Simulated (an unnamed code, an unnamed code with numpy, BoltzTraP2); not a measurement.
## LiTlBr2 (invented, CuAu-ordered zincblende type): Seebeck coefficient, 300 K against p-type doping, fitted and tested on a withheld row

System: LiTlBr2 (invented, CuAu-ordered zincblende type), 1 Li, 1 Tl and 2 Br in the cell, space group P-4m2. Cell as run: a = 4.404, b = 4.404, c = 7.091 Å, angles 90.0, 90.0, 90.0°, 4 atoms. From the study “Band extrema and thermoelectric coefficients of LiTlBr2 (invented, CuAu-ordered zincblende type)”.

Method: DFT PBEsol, scalar-relativistic, plane waves, PAW (unnamed code). Settings shared by all rows: cutoff 420 eV. A second conduction valley lies only 0.016 eV higher, about kT at 300 K or less and within the error of the functional, so it shares the electrons and the place of the minimum is not settled. The order of the valleys is fragile: by their volume potentials in PBEsol the R valley drops below the M valley at a volume change of about +3.2 %, while the starting entry lies at +9.7 %, beyond that point. Semilocal functionals usually give gaps that are too small, and light masses that are too light along with them. Spin–orbit coupling is left out, which can shift and split bands of the heavier elements.

Boltzmann transport in rigid bands with a constant relaxation time, without phonon drag. Mean of the diagonal.

Computed values, one withheld:

```
p-type doping (cm⁻³)  Seebeck coefficient, 300 K (μV/K)
            1.000e17                              810.1
            1.000e18                              611.9
            3.000e18                              517.5
            1.000e19                              414.8
            3.000e19                                  ?
            1.000e20                              228.0
            3.000e20                              152.7
            1.000e21                               91.3
```

**Question.** Choose a law, fit it, and give the withheld Seebeck coefficient, 300 K (p-type doping = 3.000e19 cm⁻³).

**Law.** For a non-degenerate semiconductor the Seebeck coefficient moves by (k/e) ln 10 = 198 μV/K for each decade of carriers, a straight line in log10 n. Only rows with |S| over 200 μV/K (a picked bound, near the onset of degeneracy) and past any maximum of |S| are used. In symbols, S = c0 + c1 log10 n, with Seebeck coefficient, 300 K in μV/K.

**Fit.** Least squares on 5 rows: the means are 18.4954 for log10 n and 516.46 for the value; the sums about the means are Sxx = 5.00042 and Sxy = -971.724. So c1 = Sxy/Sxx = -194.328 and c0 = 516.46 − c1 × 18.4954 = 4110.64.

```csv
p-type doping (cm⁻³),log10 n,computed,fit,computed − fit
1.000e17,17,810.1,807.06,3.04
1.000e18,18,611.9,612.74,-0.84
3.000e18,18.477,517.5,520.04,-2.54
1.000e19,19,414.8,418.41,-3.61
1.000e20,20,228.0,224.08,3.92
```

The slope is -194 μV/K a decade, 98 % of the non-degenerate 198.

**Prediction.** At p-type doping = 3.000e19 cm⁻³, log10 n = 19.477, so the law predicts 325.71 μV/K. The computed value is 323.0 μV/K, 2.71 below the prediction (0.8 % of it). The row lies between fitted rows, so this is an interpolation. The miss is about equal to the rms residual of the fit, 2.99.

Measured cost of this study's runs, whether or not they are used above (unnamed code, PBEsol, LiTlBr2, 4 atoms, cutoff 420 eV), all on 2 threads of Intel Xeon Platinum 8259CL at 2.50GHz (Skylake/Cascade Lake), shared host:

| run | k-mesh | dense mesh | runs | wall time |
| --- | --- | --- | --- | --- |
| SCF | 4×4×4 | – | 1 | 2.3 s |
| cell relaxation | 4×4×4 | – | 1 | 15 s |
| cell relaxation | 6×6×4 | – | 2 | 11 to 28 s each |
| SCF, dense-mesh levels and bands, from a saved state | 6×6×4 | 14×14×8 | 1 | 21 s |
| SCF and states at listed k-points, from a saved state | 6×6×4 | – | 1 | 25 s |

[Launcher and loader lines and one remark on files are left out of these logs.]

[Logs are printed without paths, hosts, clocks, repeated set-up lines and the standing remarks that a program may print on its own settings, such as how far it seeks lower states.]

[Hosts, paths, dates, database ids (printed as entryN), source tags and the programs' standing remarks are cut or masked in the printed files.]
